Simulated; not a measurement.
An input for the program (Hf2CO2 (MXene monolayer)):

```yaml
crystal:
  lattice:
    - [3.2745660449, 0.0, 0.0]
    - [-1.6372830224, 2.8358573812, 0.0]
    - [0.0, 0.0, 32.5]
  atoms:
    - { symbol: C, position: [0.0, 0.0, 0.5] }
    - { symbol: Hf, position: [0.3333333333, 0.6666666667, 0.542428826] }
    - { symbol: Hf, position: [0.6666666667, 0.3333333333, 0.457571174] }
    - { symbol: O, position: [0.6666666667, 0.3333333333, 0.5711778542] }
    - { symbol: O, position: [0.3333333333, 0.6666666667, 0.4288221458] }
  periodic: [true, true, false]
kpoints:
  mp_grid: { grid: [6, 6, 1] }
  band_path:
    path: [[0.0, 0.0, 0.0], [0.5, 0.0, 0.0], [0.3333333333, 0.3333333333, 0.0]]
    npoints: 1
hamiltonian:
  xc: hse06
  pseudopotentials: { kind: paw, paw: { folder: soft_1 } }
scf:
  occupations: { method: fixed }
  n_extra_bands: 5
output:
  eigenvalues: true
```

```sh
dft run input.yaml --threads 4 --pin off --max-ram 17510MiB --backend cpu --events-out ev --progress --plain --runs-dir out
```

Estimate wall time and host memory on 4 threads of Arm Neoverse V1, shared host.

It took 73 s; on shared hardware allow 36 s to 2.4 min. Peak host memory was 4.5 GiB. The sizes that set the cost: 6049 plane waves a state, 7 irreducible k points and 20 SCF cycles.

Exact exchange couples every pair of k points and filled bands, so it costs far more than a semilocal run.

[Paths, hosts, dates, memory and timing lines, banners, echoed tables and standing remarks are left out of the program output.]

[Logs are printed without paths, hosts, clocks, repeated set-up lines and the standing remarks that a program may print on its own settings, such as how far it seeks lower states.]

[Runs of the session that timed out or met a known fault of the program may be left out.]

[Cells called generated may have been cut or substituted from an entry of the Crystallography Open Database or the Materials Project.]

[Hosts, paths, dates, database ids (printed as entryN), source tags and the programs' standing remarks are cut or masked in the printed files.]
